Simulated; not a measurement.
# Mo(110) / 5.5 Å vacuum / W(110) under bias, part 2 of 2

How does Mo(110) / 5.5 Å vacuum / W(110) conduct as the bias rises, and where does the voltage fall?

unnamed code; plane-wave DFT, PBE, PAW files; density and current solved under bias between two reservoirs (Landauer), atoms on ideal sites; PAW set soft_1.

So far: The starting structure; Current against voltage.

### Step 2. Current against voltage (continued)

ELF in the ca plane at fractional y = 0.000, with atoms of Mo and W within 0.2 Å of it. It is the smooth field of the valence electrons, not physical close to the nuclei.

Ten even steps from '0' (0.02) to '9' (0.71), each cell a mean:
```
79897355445359899300000000159678456446537759
48984354345437985211000011137985355445534897
34543454335533553222100023334543465445643454
54334654434553344543100024665544665455665444
33333554334543443332100024444443565455654443
36863354335435874211000012225774365445633685
69996354345449998200000001148887356445536888
89688355456369689400000000169248456556548628
```
Columns run along c (16.0 Å, from fractional 0.37 to 0.62 of the cell), rows up along a (2.7 Å). Atoms in or near the plane, at fractional coordinates: Mo at (0.39, 0.00), Mo at (0.45, 0.00), W at (0.54, 0.00), W at (0.61, 0.00).

Valence density in the ca plane at fractional y = 0.000, with atoms of Mo and W within 0.2 Å of it. It is the smooth field of the valence electrons, not physical close to the nuclei.

Ten even steps from '0' (0.0 e/Å³) to '9' (7.0 e/Å³), each cell a mean:
```
27972000000026983000000000015774100000003776
13531000000013541000000000002442000000001343
01110000000000110000000000000110000000000110
00000000000000000000000000000000000000000000
00000000000000000000000000000000000000000000
02320000000001321000000000001321000000001231
25752000000014762000000000014763000000002675
38983000000027994000000000016775100000014777
```
Columns run along c (16.0 Å, from fractional 0.37 to 0.62 of the cell), rows up along a (2.7 Å). Atoms in or near the plane, at fractional coordinates: Mo at (0.39, 0.00), Mo at (0.45, 0.00), W at (0.54, 0.00), W at (0.61, 0.00).

The biased cycles converged, and the potential of a lead differs from one period to the next by at most 116 meV, more than the few hundredths of an eV wanted.

By hand: at 1.6 V the transmission averages 0.0463 per spin between −V/2 and V/2, so I ≈ G0 T V = 7.748×10⁻⁵ S × 0.0463 × 1.6 V = 5.7e-6 A, against 5.7e-6 A from the program's sum.

### Step 3. Differences of the sweep

This step: plane-wave DFT, PBE, PAW files; density and current solved under bias between two reservoirs (Landauer), differences of the sweep; PAW set soft_1.

Table of dI/dV by differences by bias:

| bias (V) | dI/dV by differences (G0 a cell) |
| --- | --- |
| -1.200 | 0.0495 |
| -0.400 | 0.0678 |
| 0.400 | 0.0575 |
| 1.200 | 0.0345 |

Rectification, by row:

| \|V\| (V) | I(+V) / \|I(-V)\| |
| --- | --- |
| 0.8 | 0.8483 |
| 1.6 | 0.7846 |

### Step 4. The same junction, with changed settings

The same run once more with an input made wrong on purpose.

This step: plane-wave DFT, PBE, PAW files; density and current solved under bias between two reservoirs (Landauer), atoms on ideal sites; changed: output.current_voltage.bias = [5].

input.yaml

```yaml
crystal:
  lattice:
    - [1.5735, -2.2252650404, 0.0]
    - [1.5735, 2.2252650404, 0.0]
    - [0.0, 0.0, 64.3850356013]
  atoms:
    - { symbol: Mo, position: [0.0, 0.0, 0.1087209153] }
    - { symbol: Mo, position: [0.5, 0.5, 0.1432827513] }
    - { symbol: Mo, position: [0.0, 0.0, 0.1778445872] }
    - { symbol: Mo, position: [0.5, 0.5, 0.2124064232] }
    - { symbol: Mo, position: [0.0, 0.0, 0.2469682592] }
    - { symbol: Mo, position: [0.5, 0.5, 0.2815300952] }
    - { symbol: Mo, position: [0.0, 0.0, 0.3160919312] }
    - { symbol: Mo, position: [0.5, 0.5, 0.3506537672] }
    - { symbol: Mo, position: [0.0, 0.0, 0.3852156032] }
    - { symbol: Mo, position: [0.5, 0.5, 0.4197774391] }
    - { symbol: Mo, position: [0.0, 0.0, 0.4543392751] }
    - { symbol: W, position: [0.0, 0.0, 0.5397628514] }
    - { symbol: W, position: [0.5, 0.5, 0.5749144747] }
    - { symbol: W, position: [0.0, 0.0, 0.6100660981] }
    - { symbol: W, position: [0.5, 0.5, 0.6452177214] }
    - { symbol: W, position: [0.0, 0.0, 0.6803693447] }
    - { symbol: W, position: [0.5, 0.5, 0.7155209681] }
    - { symbol: W, position: [0.0, 0.0, 0.7506725914] }
    - { symbol: W, position: [0.5, 0.5, 0.7858242147] }
    - { symbol: W, position: [0.0, 0.0, 0.8209758381] }
    - { symbol: W, position: [0.5, 0.5, 0.8561274614] }
    - { symbol: W, position: [0.0, 0.0, 0.8912790847] }
kpoints:
  mp_grid: { grid: [8, 8, 1] }
hamiltonian:
  xc: pbe
  pseudopotentials: { kind: paw, paw: { folder: soft_1 } }
scf:
  occupations: { method: fermi_dirac, width: 0.1 }
  max_iter: 80
output:
  current_voltage:
    leads: [[4, 6], [15, 17]]
    bias: [5]
    kmesh: [16, 16]
    de: 0.036
    electrode_ends: [10, 11]
  write_potential: true
  write_density: true
  volumetric_format: npy
```

Started as:

```
$ dft run input.yaml --threads 4 --pin off --max-ram 15360MiB --backend cpu --events-out ev --progress --plain --runs-dir out
```

Numbers of over 12 decimals in the logs are rounded to 6 here.

Output:

```text
Error: invalid value for `output.current_voltage.bias`: must be finite and in [-4, 4]; got 5 V
```

Run time: 0.05 s. Hardware: 4 threads of Arm Neoverse V1, shared host; peak memory 0.065 GiB.

The program refused the input before any cycle.

The program's message: “Error: invalid value for `output.current_voltage.bias`: must be finite and in [-4, 4]; got 5 V”

The change that led to it: output.current_voltage.bias = [5].

### Step 5. What came out

```
conductance at 0 V        : 8.8e13 S/m²
current density at -1.6 V : -1.04e14 A/m²
current density at -0.8 V : -6.00e13 A/m²
current density at 0.8 V  : 5.09e13 A/m²
current density at 1.6 V  : 8.15e13 A/m²
voltage drop at 1.6 V     : 1.50 V
```

In words: The junction passes 8.1e13 A/m² at 1.6 V and has a conductance of 8.8e13 S/m² at 0 V. With 0.080 G0 per surface cell the junction lies between tunnelling and contact. 93.8 % of the bias falls between the cuts in the two leads at 1.6 V, the rest at the reservoirs. From 0.8 to 1.6 V in size, I/V changes by a factor of 0.80 on the positive branch (sublinear) and 0.86 on the negative one (near linear). The conductance at 0 V is 1.4 times I/V at 0.8 V: the window of that bias is wider than the energies solved at 0 V, so the cause isn't traced. At ±1.6 V the current is 1.3 times larger when the upper lead has the higher Fermi level, and the half mesh gives the same sense (1.3). The leads' potential fails to repeat by up to 116 meV, more than the few hundredths of an eV wanted. The program's estimate of what unresolved edges and levels may hide is 0.34 times the current at worst; it passes a fifth at -1.6 V, so those currents, and ratios taken from them, are uncertain by as much. On every other k-point the current differs by up to 9.2 % (at 0.8 V), a sign, though no proof, that the mesh serves. Spin-orbit coupling is left out, which matters for W. W(110) is compressed by 0.56 % in plane to fit Mo(110), at its own atomic volume.

[Logs are printed without paths, hosts, clocks, repeated set-up lines and the standing remarks that a program may print on its own settings, such as how far it seeks lower states.]

[Hosts, paths, dates, database ids (printed as entryN), source tags and the programs' standing remarks are cut or masked in the printed files.]
